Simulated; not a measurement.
# Phonon-limited resistivity of NbZnAu in the AlB2 type

Wanted: the electron–phonon coupling λ, α²F(ω) and the phonon-limited resistivity of NbZnAu in the AlB2 type, on meshes from cheap to dear.

Program: an electronic-structure code. Level of theory: DFT PBE, scalar-relativistic, plane waves, PAW; PAW set soft_1. Results are calculated unless marked as measured.

Most raw output is cut from this account.

The structure was built from a prototype and need not be the compound's stable phase.

### Step 1. The starting structure

It takes space group P-6m2 (No. 187, hexagonal). The conventional cell has a = 3.804 Å, b = 3.804 Å, c = 3.995 Å, α = 90.00°, β = 90.00°, γ = 120.00°. Nearest to Nb lie 6 Zn at 2.97 Å and 6 Au at 2.97 Å. Nearest to Zn lie 3 Au at 2.20 Å and 6 Nb at 2.97 Å. Au has 3 Zn at 2.20 Å and 6 Nb at 2.97 Å nearest. Farther neighbours are not listed.

As a file:

```cif
data_structure
_symmetry_space_group_name_H-M 'P-6m2'
_symmetry_Int_Tables_number 187
_cell_length_a 3.8045
_cell_length_b 3.8045
_cell_length_c 3.9947
_cell_angle_alpha 90.000
_cell_angle_beta 90.000
_cell_angle_gamma 120.000
_cell_volume 50.07
loop_
_atom_site_label
_atom_site_type_symbol
_atom_site_symmetry_multiplicity
_atom_site_Wyckoff_symbol
_atom_site_fract_x
_atom_site_fract_y
_atom_site_fract_z
_atom_site_occupancy
Nb1 Nb 1 a 0.00000 0.00000 0.00000 1
Zn1 Zn 1 d 0.33333 0.66667 0.50000 1
Au1 Au 1 f 0.66667 0.33333 0.50000 1
```

### Step 2. Rough relaxation

The start is far from rest, so a relaxation with loose thresholds does the first part.

input.yaml reads:

```yaml
crystal:
  lattice:
    - [3.80449, 0.0, 0.0]
    - [-1.90225, 3.29479, 0.0]
    - [0.0, 0.0, 3.99472]
  atoms:
    - { symbol: Nb, position: [0.0, 0.0, 0.0] }
    - { symbol: Zn, position: [0.33333333, 0.66666667, 0.5] }
    - { symbol: Au, position: [0.66666667, 0.33333333, 0.5] }
kpoints:
  mp_grid: { grid: [6, 6, 6] }
hamiltonian:
  xc: pbe
  pseudopotentials: { kind: paw, paw: { folder: soft_1 } }
scf:
  occupations: { method: gaussian, width: 0.1 }
output:
  forces: true
  stress: true
  eigenvalues: true
relax:
  adjacent_minimum: "off"
  f_tol: 0.05
  max_steps: 80
  cell: { stress_tol: 0.5 }
```

Started as:

```sh
$ dft run input.yaml --threads 4 --pin off --max-ram 12288MiB --backend cpu --events-out ev --progress --plain --runs-dir out
```

It took 29 s on 4 threads of Intel Xeon Platinum 8488C (Sapphire Rapids), shared host; peak memory 0.54 GiB; 1.7 min of CPU time.

The steps of the relaxation:

| step | energy less that of the first step (eV) | largest force component (eV/Å) | pressure (GPa) | volume (Å³) |
| --- | --- | --- | --- | --- |
| 1 | 0.0000 | 0.0000 | 27.14 | 50.07 |
| 2 | -0.9535 | 0.0000 | 6.20 | 54.30 |
| 3 | -1.4220 | 0.0000 | 2.00 | 54.22 |
| 4 | -1.8449 | 0.0000 | 0.17 | 53.39 |
| 5 | -2.1842 | 0.0000 | 0.26 | 52.09 |
| 6 | -2.4983 | 0.0000 | 0.87 | 50.62 |
| 7 | -2.7089 | 0.0000 | 2.69 | 49.13 |
| 8 | -2.7356 | 0.0000 | 3.17 | 48.62 |
| 9 | -2.7335 | 0.0000 | -3.37 | 50.57 |
| 10 | -2.7446 | 0.0000 | 0.60 | 49.37 |
| 11 | -2.7449 | 0.0000 | -0.02 | 49.56 |
| 12* | -2.7782 | 0.0000 | 1.17 | 49.56 |
| 13 | -2.7811 | 0.0000 | 0.21 | 49.83 |
| 14* | -2.7812 | 0.0000 | 0.21 | 49.83 |

Relaxation steps marked * repeat the geometry before them on a plane-wave basis chosen anew for their cell, so energy and pressure can jump there. Relaxation step 9 was tried and not accepted.

The run keeps the 12 symmetry operations that it works with, so distortions that break them were not tested.

```
     cell as run  before  after   change
           a (Å)   3.804  4.470  +17.5 %
           b (Å)   3.804  4.470  +17.5 %
           c (Å)   3.995  2.879  -27.9 %
volume (Å³/atom)   16.69  16.61   -0.5 %
```

The relaxed structure:

```xyz
3
Lattice="4.4701 0.0000 0.0000 -2.2351 3.8713 0.0000 0.0000 0.0000 2.8793" Properties=species:S:1:pos:R:3 pbc="T T T"
Nb    0.0000    0.0000    0.0000
Zn    0.0000    2.5808    1.4396
Au    2.2351    1.2904    1.4396
```

This step gave:

```
pressure          : 0.2123 GPa
volume per atom   : 16.61 Å³/atom
metallic on mesh  : yes
gap on the k-mesh : 0 eV
```

The largest force is now zero by symmetry and the largest stress component 0.34 GPa.

### Step 3. Relaxation

Lattice constant and positions set the bands and the force constants, so the cell is relaxed first.

input.yaml, the sections that differ from step 2:

```yaml
crystal:
  lattice:
    - [4.4701498089, 3.3918e-06, 0.0]
    - [-2.2350778418, 3.8712615973, 0.0]
    - [0.0, 0.0, 2.8792780328]
  atoms:
    - { symbol: Nb, position: [0.0, 0.0, 0.0] }
    - { symbol: Zn, position: [0.3333333333, 0.6666666667, 0.5] }
    - { symbol: Au, position: [0.6666666667, 0.3333333333, 0.5] }
kpoints:
  mp_grid: { grid: [9, 9, 10] }
relax:
  adjacent_minimum: "off"
  f_tol: 0.005
  max_steps: 80
  cell: { stress_tol: 0.05 }
# hamiltonian, scf, output: as in step 2
```

Wall time 20 s (4 threads); peak memory 0.61 GiB.

The steps of the relaxation:

```csv
step,energy less that of the first step (eV),largest force component (eV/Å),pressure (GPa),volume (Å³)
1,0.0000,0.0000,0.30,49.83
2,-0.0007,0.0000,-0.13,49.94
3,-0.0008,0.0000,0.15,49.85
4,-0.0008,0.0000,0.00,49.90
5,-0.0008,0.0000,0.00,49.90
```

The log counts 1 steps on a newly chosen plane-wave basis, not all of them marked here; energy and pressure can jump at such steps. Relaxation step 3 was tried and not accepted.

```csv
"conventional cell, symmetrised",before,after,change
a (Å),4.470,4.483,+0.3 %
b (Å),4.470,4.483,+0.3 %
c (Å),2.879,2.867,-0.4 %
volume (Å³/atom),16.61,16.63,+0.1 %
```

Final coordinates:

```
Nb Zn Au
1.0
     4.48282    0.00000    0.00000
    -2.24141    3.88224    0.00000
     0.00000    0.00000    2.86716
Nb Zn Au
1 1 1
Direct
  0.00000 0.00000 0.00000
  0.33333 0.66667 0.50000
  0.66667 0.33333 0.50000
```

This step gave:

```yaml
pressure: -7.82e-4 GPa
volume_per_atom: 16.63 Å³/atom
```

The largest force is now zero by symmetry and the largest stress component 0.0010 GPa.

### Step 4. Relaxing tightly for phonons

No force is left; the cell is relaxed once more with another smearing and tight thresholds.

input.yaml, the sections that differ from step 3:

```yaml
crystal:
  lattice:
    - [4.4828216244, 3.4014e-06, 0.0]
    - [-2.2414137579, 3.8822357067, 0.0]
    - [0.0, 0.0, 2.8671640221]
  atoms:
    - { symbol: Nb, position: [0.0, 0.0, 0.0] }
    - { symbol: Zn, position: [0.3333333333, 0.6666666667, 0.5] }
    - { symbol: Au, position: [0.6666666667, 0.3333333333, 0.5] }
scf:
  occupations: { method: methfessel_paxton, width: 0.2 }
relax:
  adjacent_minimum: "off"
  f_tol: 0.001
  max_steps: 60
  cell: { stress_tol: 0.01 }
# kpoints, hamiltonian, output: as in step 3
```

The job ended after 19 s (4 threads; peak memory 0.61 GiB; 70 s of CPU time).

Little changed from the start: no atom moved by 0.005 Å and no cell edge by 0.1 %.

Numbers from this step:

```yaml
pressure: 2.10e-4 GPa
```

The largest force is now zero by symmetry and the largest stress component 0.0016 GPa, small enough for phonons.

### Step 5. Phonons by linear response: q 2×2×2, k 4×4×6

Before any scattering is computed, the phonons show whether the structure is a minimum.

input.yaml reads:

```yaml
crystal:
  lattice:
    - [4.4841203045, 3.4024e-06, 0.0]
    - [-2.2420630988, 3.8833603961, 0.0]
    - [0.0, 0.0, 2.8645692451]
  atoms:
    - { symbol: Nb, position: [0.0, 0.0, 0.0] }
    - { symbol: Zn, position: [0.3333333333, 0.6666666667, 0.5] }
    - { symbol: Au, position: [0.6666666667, 0.3333333333, 0.5] }
kpoints:
  mp_grid: { grid: [4, 4, 6] }
hamiltonian:
  xc: pbe
  pseudopotentials: { kind: paw, paw: { folder: soft_1 } }
scf:
  occupations: { method: methfessel_paxton, width: 0.2 }
output:
  eigenvalues: true
phonons:
  method: dfpt
  qmesh: [2, 2, 2]
  temperatures: { t_max: 1000, t_step: 50 }
  qpath:
    path:
      - [[0.0, 0.0, 0.0], [0.5, 0.0, 0.0], [0.33333333, 0.33333333, 0.0], [0.0, 0.0, 0.0], [0.0, 0.0, 0.5], [0.5, 0.0, 0.5], [0.33333333, 0.33333333, 0.5], [0.0, 0.0, 0.5]]
      - [[0.5, 0.0, 0.5], [0.5, 0.0, 0.0]]
      - [[0.33333333, 0.33333333, 0.5], [0.33333333, 0.33333333, 0.0]]
    npoints: 10
```

Run time: 42 s. Hardware: 4 threads; peak memory 0.71 GiB; 2.5 min of CPU time.

This step gave:

| Quantity | Value |
| --- | --- |
| zero point energy | 0.07444 eV/cell |
| share of imaginary modes in the plain interpolation between solved wavevectors | 0 |
| highest frequency, solved or plainly interpolated | 224.5 cm⁻¹ |
| Debye temperature (second moment) | 266 K |

Solved on the 2×2×2 mesh alone; all other wavevectors are interpolated. Phonon branches along the path, in cm⁻¹:

```
    point  branch 1  branch 2  branch 3  branch 4  branch 5  branch 6  branch 7  branch 8  branch 9
        Γ         0         0         0        69       124       150       150       210       210
  halfway        39        54        68        85       109       123       138       208       218
        M        52        74        77        79        89       128       137       200       224
  halfway        52        74        74        81        88       113       153       203       220
        K        52        74        77        77        86       105       162       208       214
  halfway        43        58        68        95       105       117       136       210       217
        Γ         0         0         0        69       124       150       150       210       210
  halfway        66        66        86       106       149       174       174       207       207
        A        82        82        98       152       169       202       202       202       202
  halfway        79        89       106       139       147       192       195       200       206
        L        76        98       108       121       130       181       187       198       210
  halfway        75       101       108       117       128       181       185       195       212
        H        74       108       109       110       126       181       183       194       213
  halfway        78        92       107       136       142       190       193       199       208
        A        82        82        98       152       169       202       202       202       202
jump to L        76        98       108       121       130       181       187       198       210
  halfway        78        84        97       101       111       153       158       200       220
        M        52        74        77        79        89       128       137       200       224
jump to H        74       108       109       110       126       181       183       194       213
  halfway        76        86        95        98       106       145       169       205       213
        K        52        74        77        77        86       105       162       208       214
```

Lowest modes at the softest wavevector of the mesh. The modes at q = (0.000, 0.500, 0.000) (shares of kinetic energy by element, %):

```
mode  frequency (cm⁻¹)  Nb %  Zn %  Au %
   1              51.9     0     1    99
   2              74.0     3    97     1
   3              77.2    10    11    79
   4              78.7    48    10    41
   5              88.8    97     3     0
   6             128.2    74    24     1
```

Displacements in mode 1 (51.9 cm⁻¹), the largest set to 1, in the home cell:
```
Nb1  0.00  0.00  0.05
Zn2  0.00  0.00 -0.13
Au3  0.00  0.00  1.00
```

Displacements in mode 3 (77.2 cm⁻¹), the largest set to 1, in the home cell:
```
Nb1 0.51 0.00 0.00
Zn2 0.66 0.00 0.00
Au3 1.00 0.00 0.00
```

Among the solved wavevectors the lowest mode, translations apart, is 51.9 cm⁻¹, so these are real on this k mesh.

### Step 6. Electron–phonon run: q 2×2×2, k 4×4×6, scattering 8×8×8

The cheapest meshes give a first estimate and the cost of a run.

input.yaml, as its differences from that of step 5:

```diff
@@ -28 +28,6 @@
     npoints: 10
+  electrical_resistivity:
+    mesh: [8, 8, 8]
+    temperatures: [20.0, 50.0, 77.0, 100.0, 150.0, 200.0, 300.0, 400.0, 600.0, 800.0]
+  superconductivity: { mesh: [8, 8, 8], eliashberg_equations: false }
+  electron_occupations: "off"
```

Elapsed: 73 s, on 4 threads; peak memory 0.8 GiB.

Numbers from this step:

| Property | Result |
| --- | --- |
| resistivity at 300 K | 59.43 μΩ cm, mean of the axes |
| coupling constant λ | 0.4446 |
| density of states at the Fermi level | 0.9525 states/eV a spin and cell |
| log mean phonon energy ħω_log | 13.36 meV |
| transport coupling constant λ_tr | 0.4803, 0.4803, 0.5953 (xx, yy, zz) |
| Drude plasma energy | 2.587, 2.587, 5.507 eV (xx, yy, zz) |
| resistivity times mean free path | 27.13, 27.13, 7.682 × 10⁻¹⁶ Ω m² (xx, yy, zz) |
| second-moment phonon energy ħω₂ | 15.06 meV |

Resistivity, by row:

```
T (K)  ρ_xx (μΩ cm)    ρ_yy     ρ_zz  ρ by Ziman's lowest order, mean  ρ by relaxation times, mean  within 2 % of the coarser mesh
   20        0.2177  0.2177  0.03416                           0.3218                       0.1572                              no
   50         5.673   5.673    1.373                            5.434                        4.098                              no
   77         13.99   13.99    3.665                             12.1                        10.17                              no
  100         21.39   21.39    5.664                             17.9                        15.59                              no
  150         36.82   36.82     9.76                            30.11                        26.92                              no
  200         51.39   51.39    13.63                            41.79                        37.64                              no
  300         78.62   78.62    21.05                             63.9                        57.79                              no
  400         103.9   103.9    28.25                            84.67                         76.6                              no
  600         150.6   150.6    42.44                            123.4                        111.8                              no
  800         194.9   194.9    56.78                            160.1                        145.5                              no
```

By its own test the run is not converged in the mesh. λ = 0.445 and 59.4 μΩ cm at 300 K. The run's own test puts 34 % between its two finest meshes on the component of the resistivity at 300 K that moves most, so it is not converged. By the run's own test λ moves by 8 % between its two finest scattering meshes.

### Step 7. Resistivity: q 3×3×2, k 6×6×8, scattering 8×8×12

The next rung changes the q mesh, which sets the reach of the force constants and couplings; the k mesh of the density and its response; the scattering mesh, which samples the Fermi surface.

input.yaml, as its differences from that of step 6:

```diff
@@ -10,3 +10,3 @@
 kpoints:
-  mp_grid: { grid: [4, 4, 6] }
+  mp_grid: { grid: [6, 6, 8] }
 hamiltonian:
@@ -20,3 +20,3 @@
   method: dfpt
-  qmesh: [2, 2, 2]
+  qmesh: [3, 3, 2]
   temperatures: { t_max: 1000, t_step: 50 }
@@ -29,5 +29,4 @@
   electrical_resistivity:
-    mesh: [8, 8, 8]
+    mesh: [8, 8, 12]
     temperatures: [20.0, 50.0, 77.0, 100.0, 150.0, 200.0, 300.0, 400.0, 600.0, 800.0]
-  superconductivity: { mesh: [8, 8, 8], eliashberg_equations: false }
-  electron_occupations: "off"
+  superconductivity: { mesh: [8, 8, 12] }
```

It took 3.7 min on 4 threads; peak memory 1.1 GiB; 14 min of CPU time.

Numbers from this step:

* zero point energy: 0.06954 eV/cell
* highest frequency, solved or plainly interpolated: 225.9 cm⁻¹
* Debye temperature (second moment): 251 K
* resistivity at 300 K: 87.85 μΩ cm, mean of the axes
* coupling constant λ: 0.7021
* density of states at the Fermi level: 1.098 states/eV a spin and cell
* log mean phonon energy ħω_log: 11.47 meV
* transport coupling constant λ_tr: 0.6892, 0.6892, 0.8925 (xx, yy, zz)
* Drude plasma energy: 2.596, 2.596, 5.977 eV (xx, yy, zz)
* resistivity times mean free path: 26.72, 26.72, 6.435 × 10⁻¹⁶ Ω m² (xx, yy, zz)
* second-moment phonon energy ħω₂: 12.68 meV

Some states were left unconverged by the eigensolver. By its own test the run is not converged in the mesh. λ = 0.702 and 87.8 μΩ cm at 300 K, against 0.445 and 59.4 in the run with q 2×2×2, k 4×4×6, scattering 8×8×8 (+57.9 % and +47.8 %). N(E_F) moves by +15.3 % and the coupling-weighted phonon energy by -15.8 %; λ goes as N/ω², which would give +62.5 % if the matrix elements stayed. The run's own test puts 143 % between its two finest meshes on the component of the resistivity at 300 K that moves most, more than that change. By the run's own test λ moves by 15 % between its two finest scattering meshes.

### Step 8. Coupling and resistivity: scattering mesh 12×12×20

The next rung changes the scattering mesh, which samples the Fermi surface.

input.yaml, as its differences from that of step 7:

```diff
@@ -29,4 +29,4 @@
   electrical_resistivity:
-    mesh: [8, 8, 12]
+    mesh: [12, 12, 20]
     temperatures: [20.0, 50.0, 77.0, 100.0, 150.0, 200.0, 300.0, 400.0, 600.0, 800.0]
-  superconductivity: { mesh: [8, 8, 12] }
+  superconductivity: { mesh: [12, 12, 20] }
```

The job ended after 4.3 min (4 threads; peak memory 1.4 GiB; 16 min of CPU time).

Numbers from this step:

```
resistivity at 300 K                 : 95.12 μΩ cm, mean of the axes
coupling constant λ                  : 0.9844
density of states at the Fermi level : 1.371 states/eV a spin and cell
log mean phonon energy ħω_log        : 11.34 meV
transport coupling constant λ_tr     : 0.9339, 0.9339, 1.201 (xx, yy, zz)
Drude plasma energy                  : 2.865, 2.865, 6.822 eV (xx, yy, zz)
resistivity times mean free path     : 22.84, 22.84, 4.896 × 10⁻¹⁶ Ω m² (xx, yy, zz)
second-moment phonon energy ħω₂      : 12.46 meV
```

Some states were left unconverged by the eigensolver. By its own test the run is not converged in the mesh. λ = 0.984 and 95.1 μΩ cm at 300 K, against 0.702 and 87.8 in the run with q 3×3×2, k 6×6×8, scattering 8×8×12 (+40.2 % and +8.3 %). N(E_F) moves by +24.9 % and the coupling-weighted phonon energy by -1.8 %; λ goes as N/ω², which would give +29.5 % if the matrix elements stayed. The run's own test puts 37 % between its two finest meshes on the component of the resistivity at 300 K that moves most, more than that change. By the run's own test λ moves by 16 % between its two finest scattering meshes.

### Step 9. Resistivity: q 3×3×3, k 9×9×9, scattering 12×12×16

The next rung changes the q mesh, which sets the reach of the force constants and couplings; the k mesh of the density and its response; the scattering mesh, which samples the Fermi surface; the phonon self-energy between the q points, now taken in.

input.yaml, as its differences from that of step 8:

```diff
@@ -10,3 +10,3 @@
 kpoints:
-  mp_grid: { grid: [6, 6, 8] }
+  mp_grid: { grid: [9, 9, 9] }
 hamiltonian:
@@ -20,3 +20,3 @@
   method: dfpt
-  qmesh: [3, 3, 2]
+  qmesh: [3, 3, 3]
   temperatures: { t_max: 1000, t_step: 50 }
@@ -29,4 +29,4 @@
   electrical_resistivity:
-    mesh: [12, 12, 20]
+    mesh: [12, 12, 16]
     temperatures: [20.0, 50.0, 77.0, 100.0, 150.0, 200.0, 300.0, 400.0, 600.0, 800.0]
-  superconductivity: { mesh: [12, 12, 20] }
+  superconductivity: { mesh: [12, 12, 16] }
```

The job ended after 22 min (4 threads; peak memory 6 GiB).

This step gave:

- zero point energy: 0.07354 eV/cell
- highest frequency, solved or plainly interpolated: 224.9 cm⁻¹
- Debye temperature (second moment): 263 K
- resistivity at 300 K: 75.13 μΩ cm, mean of the axes
- coupling constant λ: 0.9471
- density of states at the Fermi level: 1.948 states/eV a spin and cell
- log mean phonon energy ħω_log: 12.69 meV
- transport coupling constant λ_tr: 0.9794, 0.9794, 1.331 (xx, yy, zz)
- Drude plasma energy: 2.889, 2.889, 7.81 eV (xx, yy, zz)
- resistivity times mean free path: 23.19, 23.19, 3.806 × 10⁻¹⁶ Ω m² (xx, yy, zz)
- second-moment phonon energy ħω₂: 14.56 meV

Some states were left unconverged by the eigensolver. By its own test the run is not converged in the mesh. λ = 0.947 and 75.1 μΩ cm at 300 K, against 0.702 and 87.8 in the run with q 3×3×2, k 6×6×8, scattering 8×8×12 (+34.9 % and -14.5 %). The run's own test puts 28 % between its two finest meshes on the component of the resistivity at 300 K that moves most, more than that change. By the run's own test λ moves by 40 % between its two finest scattering meshes.

(Part 1 of 2 ends here.)

[Logs are printed without paths, hosts, clocks, repeated set-up lines and the standing remarks that a program may print on its own settings, such as how far it seeks lower states.]

[Hosts, paths, dates, database ids (printed as entryN), source tags and the programs' standing remarks are cut or masked in the printed files.]
